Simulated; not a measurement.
# Offsets and T(E) for GaN/AlN

Aim: the band alignment of GaN/AlN and what a thin layer of the second crystal passes. The lead is GaN zinc blende(001) and the layer set into it AlN zinc blende(001), on a common net of side 3.111 Å (-3.3 % and +0.0 % against typed lattice constants near PBE's). Layer spacings come from each crystal relaxed along the normal on that net, and the joins take bond lengths estimated from both crystals. The first steps treat the bulk crystals alone. LDA has lattice constants of its own, so the true strain differs. A measured valence offset exists (0.60 eV, GaN higher) and is compared at the end.

Calculated with an electronic-structure code; LDA DFT, plane waves, PAW files, in the first sound run; inputs show where later runs differ.

## (1) Starting point

The structure is cubic, space group F-43m (No. 216). The conventional cell has a = 4.400 Å, b = 4.400 Å, c = 4.400 Å, α = 90.00°, β = 90.00°, γ = 90.00°. Nearest to Al lie 4 N at 1.91 Å. Nearest to N lie 4 Al at 1.91 Å. Farther neighbours and most contacts between anions are not listed.

Structure file:

```cif
data_structure
_symmetry_space_group_name_H-M 'P 1'
_symmetry_Int_Tables_number 1
_cell_length_a 3.1110
_cell_length_b 3.1110
_cell_length_c 4.4003
_cell_angle_alpha 90.000
_cell_angle_beta 90.000
_cell_angle_gamma 90.000
_cell_volume 42.59
loop_
_atom_site_label
_atom_site_type_symbol
_atom_site_fract_x
_atom_site_fract_y
_atom_site_fract_z
_atom_site_occupancy
Al1 Al 0.00000 0.00000 0.00000 1
N2 N 0.50000 0.00000 0.25000 1
Al3 Al 0.50000 0.50000 0.50000 1
N4 N 0.00000 0.50000 0.75000 1
```

## (2) Relaxing along the normal, strain -0.0001, crystal AlN zinc blende(001)

The crystal is held to the common net and relaxed along the normal.

Contents of input.yaml:

```yaml
crystal:
  lattice:
    - [3.111, 0.0, 0.0]
    - [0.0, 3.111, 0.0]
    - [0.0, 0.0, 4.4002671252]
  atoms:
    - { symbol: Al, position: [0.0, 0.0, 0.0] }
    - { symbol: "N", position: [0.5, 0.0, 0.25] }
    - { symbol: Al, position: [0.5, 0.5, 0.5] }
    - { symbol: "N", position: [0.0, 0.5, 0.75] }
kpoints:
  mp_grid: { grid: [8, 8, 6] }
scf:
  occupations: { method: fixed }
  max_iter: 120
hamiltonian:
  xc: lda
output: {}
relax:
  f_tol: 0.01
  max_steps: 40
  cell: { fix: [a, b, angles] }
```

The run is started by

```sh
$ dft run input.yaml --threads 4 --pin off --max-ram 10240MiB --backend cpu --events-out ev --progress --plain --runs-dir out
```

Numbers of over 12 decimals in the logs are rounded to 6 here.

The log of the run:

```text
Engine: dft, x86_64-unknown-linux-gnu
Pseudopotentials: kind: paw
Pseudopotential: Al, paw, valence charge 3, recommended cutoff 420 eV (normal), Al.paw
Pseudopotential: N, paw, valence charge 5, recommended cutoff 420 eV (normal), N.paw
Functional definition: SPW92
  exchange = slater_x
  correlation = pw_c
Crystal: 4 atoms, lattice volume = 42.587 Å³
Basis set: ecut = 420 eV, 855 PW (Γ)
Bands: 12, of which v1, the nominal top of the filled ones, is band 8 counted from 1 (7 counted from 0)
Symmetry: 16 space group operations
Space group: I-4m2 (ITA 119), of the structure as read, at distance tolerance 3.5e-5 Å
k-points: 60 of 384 (time reversal used)
Non-local potential: Al, projectors of the file, l = 0: 2, l = 1: 2, l = 2: 1
Non-local potential: N, projectors of the file, l = 0: 2, l = 1: 2, l = 2: 1
PAW form: soft (Blöchl's): semilocal exchange-correlation on the pseudo side does not see the compensation charge
PAW frozen core: Al, regenerated for the run's functional, and the local potential with it (the file was generated under x = pbe(κ = 0.804, μ = 0.219515), c = pbe(β = 0.066725))
PAW frozen core: N, regenerated for the run's functional, and the local potential with it (the file was generated under x = pbe(κ = 0.804, μ = 0.219515), c = pbe(β = 0.066725))
PAW one-centre angular grid: Al, 110 points (default); XC on 64 Gauss nodes
PAW one-centre angular grid: N, 110 points (default); XC on 64 Gauss nodes
Initial density: superposition of atomic densities (neutral atoms: chi_scale 0, normalization atom), corrected by the library's trained network
Initial wavefunctions: pseudopotential atomic-orbital guess
Functional: x = slater, c = lda
SCF iter   1: F=—  HF=-1779.594340 eV  |F-HF|=—  |Δ(HF+E_count)|=         —  Δρ=8.83e-3  dr2=3.84e-2  ethr=1.77e-3  ⟨swp⟩=4.9  Hψ=4021  notcnv=0  defer=87
preconditioner: auto → none  [insulator: Δε(μ)=3.096 eV  Ē_g=12.810 eV  n_scr=6 (ndim 8)  ℏωp=22.8 eV  f_vac=0.000  ε∞_Penn≈4.2]
SCF iter   2: F=—  HF=-1779.584875 eV  |F-HF|=—  |Δ(HF+E_count)|=   9.47e-3  Δρ=5.02e-3  dr2=6.29e-3  ethr=2.40e-4  ⟨swp⟩=2.5  Hψ=1647  notcnv=0  defer=120
SCF iter   3: F=—  HF=-1779.582888 eV  |F-HF|=—  |Δ(HF+E_count)|=   1.99e-3  Δρ=1.47e-3  dr2=3.63e-4  ethr=3.93e-5  ⟨swp⟩=2.0  Hψ=1215  notcnv=0  defer=116
SCF iter   4: F=—  HF=-1779.582722 eV  |F-HF|=—  |Δ(HF+E_count)|=   1.66e-4  Δρ=1.13e-4  dr2=2.18e-6  ethr=2.27e-6  ⟨swp⟩=2.5  Hψ=1215  notcnv=0  defer=118
SCF iter   5: F=—  HF=-1779.582721 eV  |F-HF|=—  |Δ(HF+E_count)|=   1.54e-6  Δρ=6.70e-6  dr2=1.08e-8  ethr=1.36e-8  ⟨swp⟩=2.1  Hψ=1130  notcnv=0  defer=5
SCF iter   6: F=-1779.582721 eV  HF=-1779.582721 eV  |F-HF|=9.09e-12  |Δ(HF+E_count)|=   1.14e-9  Δρ=4.14e-7  dr2=3.00e-11  ethr=6.75e-11  ⟨swp⟩=1.4  Hψ=2166  notcnv=0
SCF 1 converged in 6 iterations: F = -1779.582721 eV  dr2 = 3.00e-11
  greatest PAW one-centre occupation: 0.780 electrons in one spin orbital (limit 2), on the N atom at site 3 (counted from 0), in its partial waves of l = 0
relax step   1: F+E_penalty+E_count = -1779.58272074 eV  Δ(F+E_penalty+E_count) = +0.000e0 eV  max|allowed force component| = 2.049e-16 eV/Å  Δτ_max = 0.0000 Å  P = -7.686 GPa  Ω = 42.587 Å³  fix = [a, b, alpha, beta, gamma]  reactions: a -7.677, b -7.677 GPa  (6 SCF iters, dr2 threshold 1.00e-7 eV, accepted)
Crystal: 4 atoms, lattice volume = 41.956 Å³
Basis set: ecut = 420 eV, 815 PW (Γ)
Initial density: handed on by an earlier stage of this run
Initial wavefunctions: those handed on with the density
iter 1 solved again at ethr=3.77e-5 eV; its pass at ethr=3.10e-3 eV (dr2=6.04e-3 eV) is discarded
SCF iter   1: F=—  HF=-1779.609303 eV  |F-HF|=—  |Δ(HF+E_count)|=         —  Δρ=3.64e-3  dr2=6.24e-3  ethr=3.77e-5  ⟨swp⟩=1.0  Hψ=4352  notcnv=0  defer=113
preconditioner: auto → none  [insulator: Δε(μ)=3.216 eV  Ē_g=13.023 eV  n_scr=6 (ndim 8)  ℏωp=22.9 eV  f_vac=0.000  ε∞_Penn≈4.1]
SCF iter   2: F=—  HF=-1779.607724 eV  |F-HF|=—  |Δ(HF+E_count)|=   1.58e-3  Δρ=1.82e-3  dr2=1.03e-3  ethr=3.77e-5  ⟨swp⟩=2.0  Hψ=1272  notcnv=0  defer=118
SCF iter   3: F=—  HF=-1779.607413 eV  |F-HF|=—  |Δ(HF+E_count)|=   3.12e-4  Δρ=4.43e-4  dr2=6.57e-5  ethr=6.42e-6  ⟨swp⟩=2.1  Hψ=1207  notcnv=0  defer=109
SCF iter   4: F=—  HF=-1779.607389 eV  |F-HF|=—  |Δ(HF+E_count)|=   2.36e-5  Δρ=4.30e-5  dr2=3.81e-7  ethr=2.50e-9  ⟨swp⟩=3.0  Hψ=3013  notcnv=0
SCF iter   5: F=-1779.607389 eV  HF=-1779.607389 eV  |F-HF|=7.76e-10  |Δ(HF+E_count)|=   7.16e-9  Δρ=2.58e-6  dr2=1.70e-9  ethr=2.38e-9  ⟨swp⟩=2.0  Hψ=2160  notcnv=0
SCF 2 converged in 5 iterations: F = -1779.607389 eV  dr2 = 1.70e-9
relax step   2: F+E_penalty+E_count = -1779.60738906 eV  Δ(F+E_penalty+E_count) = -2.467e-2 eV  max|allowed force component| = 1.112e-16 eV/Å  Δτ_max = 0.0000 Å  P = -4.846 GPa  Ω = 41.956 Å³  energy of the carried Pulay correction = +2.591e-3 eV  fix = [a, b, alpha, beta, gamma]  reactions: a -5.519, b -5.519 GPa  (5 SCF iters, dr2 threshold 4.00e-7 eV, accepted)
Crystal: 4 atoms, lattice volume = 41.431 Å³
iter 1 solved again at ethr=2.66e-5 eV; its pass at ethr=3.10e-3 eV (dr2=4.26e-3 eV) is discarded
SCF iter   1: F=—  HF=-1779.616660 eV  |F-HF|=—  |Δ(HF+E_count)|=         —  Δρ=3.08e-3  dr2=4.41e-3  ethr=2.66e-5  ⟨swp⟩=1.1  Hψ=4179  notcnv=0  defer=59
automatic band count: iteration 1 solves 11 bands in place of 12: the levels show a gap, and the empty bands left out lie too high to hold charge; the band table lists the bands solved (type scf.n_extra_bands for more)
preconditioner: auto → none  [insulator: Δε(μ)=3.144 eV  Ē_g=12.434 eV  n_scr=6 (ndim 8)  ℏωp=23.1 eV  f_vac=0.000  ε∞_Penn≈4.4]
SCF iter   2: F=—  HF=-1779.615533 eV  |F-HF|=—  |Δ(HF+E_count)|=   1.13e-3  Δρ=1.52e-3  dr2=7.00e-4  ethr=2.66e-5  ⟨swp⟩=2.0  Hψ=1233  notcnv=0  defer=57
SCF iter   3: F=—  HF=-1779.615320 eV  |F-HF|=—  |Δ(HF+E_count)|=   2.13e-4  Δρ=3.74e-4  dr2=4.55e-5  ethr=4.37e-6  ⟨swp⟩=2.0  Hψ=1145  notcnv=0  defer=51
SCF iter   4: F=—  HF=-1779.615303 eV  |F-HF|=—  |Δ(HF+E_count)|=   1.67e-5  Δρ=3.65e-5  dr2=2.67e-7  ethr=2.50e-9  ⟨swp⟩=3.0  Hψ=2851  notcnv=0
SCF iter   5: F=-1779.615303 eV  HF=-1779.615303 eV  |F-HF|=3.62e-10  |Δ(HF+E_count)|=   5.69e-9  Δρ=1.97e-6  dr2=8.46e-10  ethr=1.67e-9  ⟨swp⟩=2.0  Hψ=2040  notcnv=0
SCF 3 converged in 5 iterations: F = -1779.615303 eV  dr2 = 8.46e-10
  greatest PAW one-centre occupation: 0.781 electrons in one spin orbital (limit 2), on the N atom at site 3 (counted from 0), in its partial waves of l = 0
relax step   3: F+E_penalty+E_count = -1779.61530287 eV  Δ(F+E_penalty+E_count) = -7.914e-3 eV  max|allowed force component| = 1.056e-16 eV/Å  Δτ_max = 0.0000 Å  P = -2.357 GPa  Ω = 41.431 Å³  energy of the carried Pulay correction = +4.777e-3 eV  fix = [a, b, alpha, beta, gamma]  reactions: a -3.540, b -3.540 GPa  (5 SCF iters, dr2 threshold 4.00e-7 eV, accepted)
[...]
relax step   4: F+E_penalty+E_count = -1779.61151644 eV  Δ(F+E_penalty+E_count) = +3.786e-3 eV  max|allowed force component| = 1.082e-16 eV/Å  Δτ_max = 0.0000 Å  P = -2.517 GPa  Ω = 41.431 Å³  fix = [a, b, alpha, beta, gamma]  reactions: a -3.647, b -3.647 GPa  stress off target by 2.55e-1 GPa on what of the cell is left free  SCF on the basis re-selected at this cell (its energy is not comparable with the rows above)  (5 SCF iters)
[...]
relax step   5: F+E_penalty+E_count = -1779.61170605 eV  Δ(F+E_penalty+E_count) = -1.896e-4 eV  max|allowed force component| = 1.206e-16 eV/Å  Δτ_max = 0.0000 Å  P = -2.332 GPa  Ω = 41.392 Å³  energy of the carried Pulay correction = +1.593e-4 eV  fix = [a, b, alpha, beta, gamma]  reactions: a -3.499, b -3.499 GPa  (4 SCF iters, dr2 threshold 1.63e-7 eV, accepted)
iter 1 solved again at ethr=3.92e-9 eV; its pass at ethr=3.10e-3 eV (dr2=6.27e-7 eV) is discarded
SCF iter   1: F=—  HF=-1779.611571 eV  |F-HF|=—  |Δ(HF+E_count)|=         —  Δρ=7.86e-6  dr2=4.63e-9  ethr=3.92e-9  ⟨swp⟩=3.1  Hψ=6163  notcnv=0  defer=120
preconditioner: auto → none  [insulator: Δε(μ)=3.089 eV  Ē_g=13.096 eV  n_scr=6 (ndim 8)  ℏωp=23.1 eV  f_vac=0.000  ε∞_Penn≈4.1]
SCF iter   2: F=—  HF=-1779.611571 eV  |F-HF|=—  |Δ(HF+E_count)|=  7.49e-10  Δρ=3.69e-6  dr2=1.23e-9  ethr=2.90e-11  ⟨swp⟩=2.4  Hψ=1136  notcnv=0  defer=120
SCF iter   3: F=—  HF=-1779.611571 eV  |F-HF|=—  |Δ(HF+E_count)|=  6.59e-10  Δρ=1.48e-6  dr2=5.06e-10  ethr=7.69e-12  ⟨swp⟩=2.1  Hψ=1094  notcnv=0  defer=120
SCF iter   4: F=-1779.611571 eV  HF=-1779.611571 eV  |F-HF|=4.55e-13  |Δ(HF+E_count)|=  1.00e-10  Δρ=1.18e-7  dr2=1.56e-12  ethr=1.00e-12  ⟨swp⟩=2.9  Hψ=2694  notcnv=0
SCF 6 converged in 4 iterations: F = -1779.611571 eV  dr2 = 1.56e-12
relax step   6: F+E_penalty+E_count = -1779.61157118 eV  Δ(F+E_penalty+E_count) = +1.349e-4 eV  max|allowed force component| = 1.188e-16 eV/Å  Δτ_max = 0.0000 Å  P = -2.335 GPa  Ω = 41.392 Å³  fix = [a, b, alpha, beta, gamma]  reactions: a -3.499, b -3.499 GPa  stress off target by 5.96e-3 GPa on what of the cell is left free  SCF on the basis re-selected at this cell (its energy is not comparable with the rows above)  (4 SCF iters)
basis re-selected at this cell: Δ(F+E_penalty+E_count) = +1.349e-4 eV, ΔP = -0.003 GPa vs the last step (what re-selecting the basis moved, of the pressure what is left beyond the Pulay correction that the steps carried, after the strain that the cell walked since its last selection, with what the two solves' SCF thresholds leave and, on support functions, any second-order correction that the steps lacked; it is no m [...]
SCF converged after 4 iterations
Free energy (F): -1779.611571 eV
Harris-Foulkes:  -1779.611571 eV  (|F-HF|=4.55e-13)
Internal energy: -1779.611571 eV  (E = F + TS)
E sigma→0 (E₀):  -1779.611571 eV
Fermi energy:    6.823893 eV
--- Per-component energies (eV) ---
  E_band       = 27.632532
  E_kinetic    = 318.094543
  E_local      = -445.486985  (includes V_loc(G=0)·N_el)
  E_nonlocal   = 115.134724
  E_hartree    = 152.217820
  E_xc         = -201.209518
  E_vxc        = -215.183198  (∫ρ·V_xc dr)
  E_paw        = -1124.042639  (= ΣΔE_a)
  E_vpaw       = -49.362380  (= ΣTr[D̂ρ^β])
  E_aug_tail   = 0.000181  (compensation charges beyond the density's cutoff)
  E_ewald      = -594.591218
  E_core_change = 0.271521  (= ΣΔE_core)
  E_smearing   = -0.000000  (= −TS)
  E_closure    = -0.000000  (closes the sum)
  Σ components = -1779.611571   (vs F -1779.611571, Δ=0.00e0)
--- Forces (eV/Å), atoms counted from 1 ---
  atom   1  Al     0.00000000    -0.00000000    -0.00000000
  atom   2  N     -0.00000000     0.00000000    -0.00000000
  atom   3  Al     0.00000000    -0.00000000     0.00000000
  atom   4  N     -0.00000000     0.00000000     0.00000000
  max |Σ_I F_I| component: 2.32e-16 eV/Å
--- Stress (GPa, compression-positive) ---
       -3.499435       0.000000       0.000000
        0.000000      -3.499435       0.000000
        0.000000       0.000000      -0.005957
  P = ⅓ Tr σ = -2.3349 GPa (-23.349 kbar)
--- Relaxed structure (4 steps of the walk, 4 accepted, 2 SCFs on fresh bases) ---
  F+E_penalty+E_count = -1779.61157118 eV   max|allowed force component| = 1.188e-16 eV/Å   (the final SCF, on the basis selected at the relaxed cell)
  cell:  # Å, volume = 41.3923 Å³
    - [3.111, 0, 0]
    - [0, 3.111, 0]
    - [0, 0, 4.276806]
  atoms:
    - { symbol: Al, position: [0, 0, 0] }
    - { symbol: N, position: [0.5, 0, 0.25] }
    - { symbol: Al, position: [0.5, 0.5, 0.5] }
    - { symbol: N, position: [0, 0.5, 0.750000] }
```

Run time: 7.1 s. Hardware: 4 threads of Intel Xeon Platinum 8488C (Sapphire Rapids), shared host; peak memory 0.4 GiB.

Relaxation path:

| step | energy less that of the first step (eV) | largest force component (eV/Å) | pressure (GPa) | volume (Å³) |
| --- | --- | --- | --- | --- |
| 1 | 0.0000 | 0.0000 | -7.69 | 42.59 |
| 2 | -0.0247 | 0.0000 | -4.85 | 41.96 |
| 3 | -0.0326 | 0.0000 | -2.36 | 41.43 |
| 4* | -0.0288 | 0.0000 | -2.52 | 41.43 |
| 5 | -0.0290 | 0.0000 | -2.33 | 41.39 |
| 6* | -0.0288 | 0.0000 | -2.33 | 41.39 |

Relaxation steps marked * repeat the geometry before them on a plane-wave basis chosen anew for their cell, so energy and pressure can jump there.

The run keeps the 16 symmetry operations that it works with, so distortions that break them were not tested.

| cell as run | before | after | change |
| --- | --- | --- | --- |
| a (Å) | 3.111 | 3.111 | +0.0 % |
| b (Å) | 3.111 | 3.111 | +0.0 % |
| c (Å) | 4.400 | 4.277 | -2.8 % |
| volume (Å³/atom) | 10.65 | 10.35 | -2.8 % |

Final coordinates:

```xyz
4
Lattice="3.1110 0.0000 0.0000 0.0000 3.1110 0.0000 0.0000 0.0000 4.2768" Properties=species:S:1:pos:R:3 pbc="T T T"
Al    0.0000    0.0000    0.0000
N     1.5555    0.0000    1.0692
Al    1.5555    1.5555    2.1384
N     0.0000    1.5555    3.2076
```

This step gave:

| Item | Value |
| --- | --- |
| free energy | -1779.6116 eV |
| Fermi energy | 6.824 eV |
| pressure | -2.335 GPa |

The cell shrank by 2.8 % in volume.

## (3) Band edges, strain -0.0001, crystal AlN zinc blende(001)

The band edges of this cell are searched, off the mesh as well.

input.yaml: that of step 2 with these lines changed.

```diff
@@ -4,3 +4,3 @@
     - [0.0, 3.111, 0.0]
-    - [0.0, 0.0, 4.4002671252]
+    - [0.0, 0.0, 4.2768059952]
   atoms:
@@ -12,2 +12,3 @@
   mp_grid: { grid: [8, 8, 6] }
+  band_path: { path: [VBM, CBM], npoints: 24 }
 scf:
@@ -17,6 +18,7 @@
   xc: lda
-output: {}
-relax:
-  f_tol: 0.01
-  max_steps: 40
-  cell: { fix: [a, b, angles] }
+output:
+  eigenvalues: true
+checkpoint:
+  write: AlN.run
+  compress: false
+  write_wavefunctions: false
```

The log of the run:

```text
[...]
Crystal: 4 atoms, lattice volume = 41.392 Å³
Basis set: ecut = 420 eV, 807 PW (Γ)
Bands: 12, of which v1, the nominal top of the filled ones, is band 8 counted from 1 (7 counted from 0)
Symmetry: 16 space group operations
[...]
k-points: 60 of 384 (time reversal used)
[...]
SCF iter   1: F=—  HF=-1779.623126 eV  |F-HF|=—  |Δ(HF+E_count)|=         —  Δρ=8.93e-3  dr2=3.76e-2  ethr=1.77e-3  ⟨swp⟩=4.9  Hψ=4014  notcnv=0  defer=101
[...]
SCF iter   6: F=-1779.611571 eV  HF=-1779.611571 eV  |F-HF|=8.19e-12  |Δ(HF+E_count)|=   1.19e-9  Δρ=3.93e-7  dr2=2.79e-11  ethr=6.15e-11  ⟨swp⟩=2.9  Hψ=3490  notcnv=0
SCF 1 converged in 6 iterations: F = -1779.611571 eV  dr2 = 2.79e-11
[...]
NSCF: frozen V_eff on 40 k-points
[...]
SCF converged after 6 iterations
Free energy (F): -1779.611571 eV
[...]
Internal energy: -1779.611571 eV  (E = F + TS)
E sigma→0 (E₀):  -1779.611571 eV
Fermi energy:    6.823894 eV
[...]
--- Band table (eV; the first three rows and the last of 60) ---
  k-point 0: bands = [... 4 lower, 4.8007, 6.7122, 6.7122, 6.8239, 9.9132, 11.0334, 14.9162, 19.1527]
  k-point 1: bands = [... 4 lower, 4.9058, 6.2317, 6.5548, 6.5548, 10.3627, 11.6767, 15.1202, 18.6784]
  k-point 2: bands = [... 4 lower, 5.2078, 5.2078, 6.1518, 6.1518, 11.5459, 12.7399, 15.7218, 17.6729]
  k-point 59: bands = [... 4 lower, 3.2343, 3.2343, 3.9977, 3.9977, 12.9259, 12.9259, 18.0536, 18.0536]
```

Elapsed: 2.6 s, on 4 threads; peak memory 0.37 GiB; 8.3 s of CPU time.

Numbers from this step:

```yaml
gap_on_the_k_mesh: 3.089 eV
gap_on_path: 3.089 eV, by band count; negative where bands overlap
edge_places_on_path: 0, 0 1/A along the path
```

Levels at VBM (eV): -4.86, -2.02, -2.02, -0.11, -0.11, 0.00, 3.09, 4.21.

The searched edges give 3.09 eV, as on the mesh.

[end of part 1 of 5]

[Logs are printed without paths, hosts, clocks, repeated set-up lines and the standing remarks that a program may print on its own settings, such as how far it seeks lower states.]

[Hosts, paths, dates, database ids (printed as entryN), source tags and the programs' standing remarks are cut or masked in the printed files.]
